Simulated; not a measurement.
# Is Cu-Ni stack of (100) layers a stable metal?

Question: is the lattice of Cu-Ni stack of (100) layers stable, and if so, what are its coupling constant and resistivity?

Main program and level: unnamed code; DFT PBEsol, scalar-relativistic, plane waves, PAW.

This is a report of a sequence of runs, with most program output left out.

## (1) Starting point

The cell holds 2 atoms: 1 Cu and 1 Ni. Its edges and angles: a = 2.489 Å, b = 2.489 Å, c = 12.760 Å, α = 90.0°, β = 90.0°, γ = 90.0°. Vacuum lies along c.

## (2) Relaxing cell and atoms

The structure is brought to rest under this functional.

input.yaml

```yaml
crystal:
  lattice:
    - [2.48902, 0.0, 0.0]
    - [0.0, 2.48902, 0.0]
    - [0.0, 0.0, 12.76]
  atoms:
    - { symbol: Cu, position: [0.0, 0.0, 0.43103448] }
    - { symbol: Ni, position: [0.5, 0.5, 0.56896552], spin: 0.62 }
  periodic: [true, true, false]
kpoints:
  mp_grid: { grid: [12, 12, 1] }
hamiltonian:
  xc: pbesol
scf:
  occupations: { method: gaussian, width: 0.1 }
output:
  forces: true
  stress: true
  eigenvalues: true
  populations: true
  write_density: true
  write_potential: true
  elf: true
  volumetric_format: npy
magnetization:
  spin_polarized: true
relax:
  adjacent_minimum: "off"
  f_tol: 0.005
  max_steps: 80
  cell: { stress_2d_tol: 0.02 }
```

On the command line:

```
dft run input.yaml --threads 4 --pin off --max-ram 16384MiB --backend cpu --events-out ev --progress --plain --runs-dir out
```

It took 83 s on 4 threads of Arm Neoverse V1, shared host; peak memory 0.6 GiB.

Step by step:

| step | energy less that of the first step (eV) | largest force component (eV/Å) | volume (Å³) |
| --- | --- | --- | --- |
| 1 | 0.0000 | 0.4324 | 169.25 |
| 2 | -0.0828 | 0.1739 | 162.79 |
| 3 | -0.1327 | 0.2028 | 148.25 |
| 4 | -0.1414 | 0.0072 | 151.52 |
| 5 | -0.1414 | 0.0022 | 151.44 |
| 6* | -0.1396 | 0.0026 | 151.44 |
| 7 | -0.1396 | 0.0000 | 151.47 |
| 8* | -0.1396 | 0.0000 | 151.47 |

Relaxation steps marked * repeat the geometry before them on a plane-wave basis chosen anew for their cell, so energy and pressure can jump there.

The run keeps the 8 symmetry operations that it works with, so distortions that break them were not tested.

| cell as run | before | after | change |
| --- | --- | --- | --- |
| a (Å) | 2.489 | 2.355 | -5.4 % |
| b (Å) | 2.489 | 2.355 | -5.4 % |

The atoms that moved most (Å, along periodic axes as changes of fractional coordinates times the final cell, across vacuum about the mean position):

| atom | dx | dy | dz | length |
| --- | --- | --- | --- | --- |
| Cu1 | 0.000 | 0.000 | -0.025 | 0.025 |
| Ni2 | 0.000 | 0.000 | 0.025 | 0.025 |

The relaxed structure:

```xyz
2
Lattice="2.3547 0.0000 0.0000 0.0000 2.3547 0.0000 0.0000 0.0000 27.3200" Properties=species:S:1:pos:R:3
Cu    0.0000    0.0000    5.4751
Ni    1.1773    1.1773    7.2849
```

Numbers from this step:

* magnetization: 0.3826 μB
* absolute magnetization: 0.4451 μB
* site moments: 0.007469, 0.3987 μB
* metallic on mesh: yes
* gap on the k-mesh: 0 eV

Spin density in the ca plane at fractional y = 0.000, with atoms of Cu within 0.2 Å of it.

Ten even steps from '0' (-0.41 × 1e-2 e/Å³) to '9' (4.59 × 1e-2 e/Å³), each cell a mean:
```
00000000000000362000000000000000000000000000
00000000000000111000000000000000000000000000
00000000000000000000000000000000000000000000
00000000000000000000000000000000000000000000
00000000000000000000000000000000000000000000
00000000000000000000000000000000000000000000
00000000000000241000000000000000000000000000
00000000000000492000000000000000000000000000
```
Columns run along c (16.0 Å, from fractional 0.00 to 0.59 of the cell), rows up along a (2.4 Å). Atoms in or near the plane, at fractional coordinates: Cu at (0.20, 0.00).

ELF of down spins in the ca plane at fractional y = 0.000, with atoms of Cu within 0.2 Å of it. It is the smooth field of the valence electrons, not physical close to the nuclei.

Ten even steps from '0' (0.00) to '9' (0.87), each cell a mean:
```
00000000001112584223333221000000000000000000
00000000001112332223333221000000000000000000
00000000001222222233233221000000000000000000
00000000001222222332233321000000000000000000
00000000001222222232233221000000000000000000
00000000001112222233333221000000000000000000
00000000001112463223333221000000000000000000
00000000001112795223333221000000000000000000
```
Columns run along c (16.0 Å, from fractional 0.00 to 0.59 of the cell), rows up along a (2.4 Å). Atoms in or near the plane, at fractional coordinates: Cu at (0.20, 0.00).

ELF in the ca plane at fractional y = 0.000, with atoms of Cu within 0.2 Å of it. It is the smooth field of the valence electrons, not physical close to the nuclei.

Ten even steps from '0' (0.00) to '9' (0.87), each cell a mean:
```
00000000001112584223333211000000000000000000
00000000001112332223333211000000000000000000
00000000001222222232223221000000000000000000
00000000001222222332223221000000000000000000
00000000001222222232223221000000000000000000
00000000001112222222233221000000000000000000
00000000001112463223333211000000000000000000
00000000001112795223333211000000000000000000
```
Columns run along c (16.0 Å, from fractional 0.00 to 0.59 of the cell), rows up along a (2.4 Å). Atoms in or near the plane, at fractional coordinates: Cu at (0.20, 0.00).

## (3) Relaxing tightly for phonons

No force is left; the cell is relaxed once more with another smearing and tight thresholds.

input.yaml, the sections that differ from step 2:

```yaml
crystal:
  lattice:
    - [2.3546505907, 0.0, 0.0]
    - [0.0, 2.3546505907, 0.0]
    - [0.0, 0.0, 27.3200001408]
  atoms:
    - { symbol: Cu, position: [0.0, 0.0, 0.200405365] }
    - { symbol: Ni, position: [0.5, 0.5, 0.2666517336], spin: 0.44 }
  periodic: [true, true, false]
scf:
  occupations: { method: gaussian, width: 0.15 }
relax:
  adjacent_minimum: "off"
  f_tol: 0.001
  max_steps: 60
  cell: { stress_2d_tol: 0.002 }
# kpoints, hamiltonian, output, magnetization: as in step 2
```

It took 34 s on 4 threads; peak memory 0.56 GiB.

Little changed from the start: no atom moved by 0.005 Å and no cell edge by 0.1 %.

This step gave:

```yaml
magnetization: 0.4103 μB
absolute_magnetization: 0.4746 μB
site_moments: 0.01031, 0.4245 μB
```

Spin density in the ca plane at fractional y = 0.000, with atoms of Cu within 0.2 Å of it.

Ten even steps from '0' (-0.004 e/Å³) to '9' (0.057 e/Å³), each cell a mean:
```
00000000000000362000000000000000000000000000
00000000000000111000000000000000000000000000
00000000000000000000000000000000000000000000
00000000000000000000000000000000000000000000
00000000000000000000000000000000000000000000
00000000000000000000000000000000000000000000
00000000000000241000000000000000000000000000
00000000000000492000000000000000000000000000
```
Columns run along c (16.0 Å, from fractional 0.00 to 0.59 of the cell), rows up along a (2.4 Å). Atoms in or near the plane, at fractional coordinates: Cu at (0.20, 0.00).

Electrostatic potential energy in the ca plane at fractional y = 0.000, with atoms of Cu within 0.2 Å of it. With pseudopotentials it is smooth inside the atoms' cores, unlike the true potential.

Values in eV, 5 rows by 16 columns, each cell a mean:
```
  0   0   0  -1 -10 -45 -17  -3  -1   0   0   0   0   0   0   0
  0   0   0   0  -4 -22  -7  -6  -2   0   0   0   0   0   0   0
  0   0   0   0  -3  -9  -5  -7  -2   0   0   0   0   0   0   0
  0   0   0   0  -6 -35 -11  -4  -1   0   0   0   0   0   0   0
  0   0   0  -1 -12 -46 -20  -2  -1   0   0   0   0   0   0   0
```
Columns run along c (16.0 Å, from fractional 0.00 to 0.59 of the cell; values clipped at the 3rd and 97th percentile), rows up along a (2.4 Å). Atoms in or near the plane, at fractional coordinates: Cu at (0.20, 0.00).

ELF in the ca plane at fractional y = 0.000, with atoms of Cu within 0.2 Å of it. It is the smooth field of the valence electrons, not physical close to the nuclei.

Ten even steps from '0' (0.00) to '9' (0.87), each cell a mean:
```
00000000001112584223333211000000000000000000
00000000001112332223333211000000000000000000
00000000001222222232223221000000000000000000
00000000001222222332223221000000000000000000
00000000001222222232223221000000000000000000
00000000001112222222233221000000000000000000
00000000001112463223333211000000000000000000
00000000001112795223333211000000000000000000
```
Columns run along c (16.0 Å, from fractional 0.00 to 0.59 of the cell), rows up along a (2.4 Å). Atoms in or near the plane, at fractional coordinates: Cu at (0.20, 0.00).

## (4) Lattice stability: q 2×2×1, k 6×6×1

Couplings are defined for a stable lattice alone, so phonons come first.

input.yaml

```yaml
crystal:
  lattice:
    - [2.3554164117, 0.0, 0.0]
    - [0.0, 2.3554164117, 0.0]
    - [0.0, 0.0, 27.3200001408]
  atoms:
    - { symbol: Cu, position: [0.0, 0.0, 0.2004103912] }
    - { symbol: Ni, position: [0.5, 0.5, 0.2666467074], spin: 0.47 }
  periodic: [true, true, false]
kpoints:
  mp_grid: { grid: [6, 6, 1] }
hamiltonian:
  xc: pbesol
scf:
  occupations: { method: gaussian, width: 0.15 }
output:
  eigenvalues: true
  populations: true
magnetization:
  spin_polarized: true
phonons:
  method: dfpt
  qmesh: [2, 2, 1]
  temperatures: { t_max: 1000, t_step: 50 }
  qpath:
    path: [[0.0, 0.0, 0.0], [0.0, 0.5, 0.0], [0.5, 0.5, 0.0], [0.0, 0.0, 0.0]]
    npoints: 10
```

It took 80 s on 4 threads; peak memory 1.5 GiB.

Numbers from this step:

* magnetization: 0.4558 μB
* absolute magnetization: 0.5551 μB
* site moments: 0.005572, 0.4885 μB
* share of imaginary modes in the plain interpolation between solved wavevectors: 0.0121
* highest frequency, solved or plainly interpolated: 293 cm⁻¹

Solved on the 2×2×1 mesh alone; all other wavevectors are interpolated. Phonon branches along the path, in cm⁻¹:

| point | branch 1 | branch 2 | branch 3 | branch 4 | branch 5 | branch 6 |
| --- | --- | --- | --- | --- | --- | --- |
| Γ | 0 | 0 | 0 | 143 | 143 | 222 |
| halfway | -28 | 69 | 118 | 158 | 224 | 234 |
| X | 36 | 65 | 130 | 162 | 265 | 293 |
| halfway | 137 | 167 | 181 | 193 | 256 | 288 |
| M | 149 | 196 | 226 | 226 | 285 | 285 |
| halfway | 92 | 162 | 164 | 206 | 221 | 231 |
| Γ | 0 | 0 | 0 | 143 | 143 | 222 |

Lowest modes at the softest wavevector of the mesh. Modes at q = (0.500, 0.000, 0.000), with each element's share of the kinetic energy:

| mode | frequency (cm⁻¹) | Cu % | Ni % |
| --- | --- | --- | --- |
| 1 | 36.2 | 100 | 0 |
| 2 | 65.2 | 0 | 100 |
| 3 | 130.0 | 85 | 15 |
| 4 | 162.2 | 10 | 90 |
| 5 | 264.7 | 15 | 85 |
| 6 | 293.0 | 90 | 10 |

Displacements in mode 1 (36.2 cm⁻¹), the largest set to 1, in the home cell:
```
Cu1 0.00 1.00 0.00
Ni2 0.00 0.00 0.00
```

Displacements in mode 5 (264.7 cm⁻¹), the largest set to 1, in the home cell:
```
Cu1  0.00  0.00 -0.40
Ni2  1.00  0.00  0.00
```

The modes has structure finer than the step of the table below, so its rows give means over 10 cm⁻¹, whole bins alone (the curve runs from -38.1 to 311 cm⁻¹). Peaks (cm⁻¹: height): Cu 69.5: 0.0117, 133.2: 0.0236, 170.6: 0.0136, 223.3: 0.0226, 243.0: 0.0116, 258.4: 0.0152, 284.8: 0.0272; Ni 69.5: 0.0119, 102.5: 0.0136, 133.2: 0.0162, 170.6: 0.0309, 201.3: 0.0127, 223.3: 0.0332, 256.2: 0.0201.

Phonopy on the run's constants, 21x21x1 mesh, Gaussian sigma 2.5 cm⁻¹. Table of modes by wavenumber; means over each step; values in 1/cm⁻¹/cell:

| wavenumber (cm⁻¹) | Cu | Ni |
| --- | --- | --- |
| -30 | 0.00139 | 0.00104 |
| -20 | 0.00155 | 0.00118 |
| -10 | 0.00113 | 8.7e-4 |
| 0 | 0.00127 | 0.00120 |
| 10 | 9.1e-4 | 8.7e-4 |
| 20 | 0.00305 | 0.00234 |
| 30 | 0.00778 | 0.00617 |
| 40 | 0.00424 | 0.00290 |
| 50 | 0.00457 | 0.00268 |
| 60 | 0.00304 | 0.00272 |
| 70 | 0.00933 | 0.0101 |
| 80 | 0.00711 | 0.00690 |
| 90 | 0.00604 | 0.00598 |
| 100 | 0.00984 | 0.0105 |
| 110 | 0.0105 | 0.00974 |
| 120 | 0.0117 | 0.00666 |
| 130 | 0.0204 | 0.0123 |
| 140 | 0.0201 | 0.0131 |
| 150 | 0.0109 | 0.00796 |
| 160 | 0.0113 | 0.0167 |
| 170 | 0.0125 | 0.0290 |
| 180 | 0.0101 | 0.0244 |
| 190 | 0.00691 | 0.0168 |
| 200 | 0.00716 | 0.0102 |
| 210 | 0.00681 | 0.00761 |
| 220 | 0.0158 | 0.0228 |
| 230 | 0.0117 | 0.0171 |
| 240 | 0.00921 | 0.0106 |
| 250 | 0.00913 | 0.0148 |
| 260 | 0.0133 | 0.0164 |
| 270 | 0.0129 | 0.00366 |
| 280 | 0.0213 | 0.00290 |
| 290 | 0.0162 | 0.00176 |
| 300 | 7.1e-4 | 7.3e-5 |

No LO-TO term; unit eigenvectors of the mass-weighted matrix. The modes at Γ (shares of kinetic energy by element, %):

| mode | frequency (cm⁻¹) | symmetry | Cu % | Ni % |
| --- | --- | --- | --- | --- |
| 1 | 0.0 | unnamed | 52 | 48 |
| 2 | 0.0 | unnamed | 52 | 48 |
| 3 | 0.0 | unnamed | 52 | 48 |
| 4 | 143.2 | E | 48 | 52 |
| 5 | 143.2 | E | 48 | 52 |
| 6 | 222.3 | A1 | 48 | 52 |

Displacements in mode 5 (143.2 cm⁻¹), the largest set to 1:
```
Cu1 -0.92 -0.04  0.00
Ni2  1.00  0.04  0.00
```

Displacements in mode 6 (222.3 cm⁻¹), the largest set to 1:
```
Cu1  0.00  0.00 -0.92
Ni2  0.00  0.00  1.00
```

Among the solved wavevectors the lowest mode, translations apart, is 36.2 cm⁻¹, so these are real on this k mesh.

## (5) Electron–phonon run: q 3×3×1, k 9×9×1, scattering 16×16×1

Phonons, couplings and the Boltzmann equation in one run.

input.yaml: that of step 4 with these lines changed.

```diff
@@ -10,3 +10,3 @@
 kpoints:
-  mp_grid: { grid: [6, 6, 1] }
+  mp_grid: { grid: [9, 9, 1] }
 hamiltonian:
@@ -22,3 +22,3 @@
   method: dfpt
-  qmesh: [2, 2, 1]
+  qmesh: [3, 3, 1]
   temperatures: { t_max: 1000, t_step: 50 }
@@ -27 +27,4 @@
     npoints: 10
+  electrical_resistivity:
+    mesh: [16, 16, 1]
+    temperatures: [20.0, 50.0, 77.0, 100.0, 150.0, 200.0, 300.0, 400.0, 600.0, 800.0]
```

Run time: 2.5 min. Hardware: 4 threads; peak memory 1.6 GiB.

The run ended with an error.

The program's message: “electrical resistivity: the mode of lowest frequency at the wavevector [0.0000, 0.3125, 0.0000] is imaginary, -44.64 cm⁻¹ (written negative): the force constants describe an unstable lattice; relax th …”

The run stops because a mode is imaginary on the scattering mesh, where no scattering rate is defined; denser k meshes, other smearings and, between solved wavevectors, finer q meshes show whether the instability is real.

## (6) Electron–phonon run: q 6×6×1, k 18×18×1, scattering 24×24×1

The next rung changes the q mesh, which sets the reach of the force constants and couplings; the k mesh of the density and its response; the scattering mesh, which samples the Fermi surface.

input.yaml: that of step 5 with these lines changed.

```diff
@@ -10,3 +10,3 @@
 kpoints:
-  mp_grid: { grid: [9, 9, 1] }
+  mp_grid: { grid: [18, 18, 1] }
 hamiltonian:
@@ -22,3 +22,3 @@
   method: dfpt
-  qmesh: [3, 3, 1]
+  qmesh: [6, 6, 1]
   temperatures: { t_max: 1000, t_step: 50 }
@@ -28,3 +28,3 @@
   electrical_resistivity:
-    mesh: [16, 16, 1]
+    mesh: [24, 24, 1]
     temperatures: [20.0, 50.0, 77.0, 100.0, 150.0, 200.0, 300.0, 400.0, 600.0, 800.0]
```

It took 32 min on 4 threads; peak memory 4.8 GiB.

The run ended with an error.

The program's message: “electrical resistivity: the mode of lowest frequency at the wavevector [0.0000, 0.2917, 0.0000] is imaginary, -36.98 cm⁻¹ (written negative): the force constants describe an unstable lattice; relax th …”

The run stops because a mode is imaginary on the scattering mesh, where no scattering rate is defined; denser k meshes, other smearings and, between solved wavevectors, finer q meshes show whether the instability is real.

## (7) Outcome

```yaml
lowest_mode_solved_in_a_later_run_q_6x6x1_k_18x18x1_scattering_24x24x1: 34.7i cm⁻¹
phonon_run_of_the_rows_without_a_label_of_their_own: PBEsol, q 2×2×1, k 6×6×1
softest_mode_on_the_q_mesh: 36.2 cm⁻¹ at q = (0.5, 0, 0)
highest_frequency_solved_or_plainly_interpolated: 293 cm⁻¹
```

What this shows: No coupling constant or resistivity was obtained: the scattering run stopped at an imaginary mode. The magnetic order is the one that this small cell was started in and need not be the ground state. The structure was built by hand as an ordered model, and its stability against other phases was not tested.

[Logs are printed without paths, hosts, clocks, repeated set-up lines and the standing remarks that a program may print on its own settings, such as how far it seeks lower states.]

[Hosts, paths, dates, database ids (printed as entryN), source tags and the programs' standing remarks are cut or masked in the printed files.]
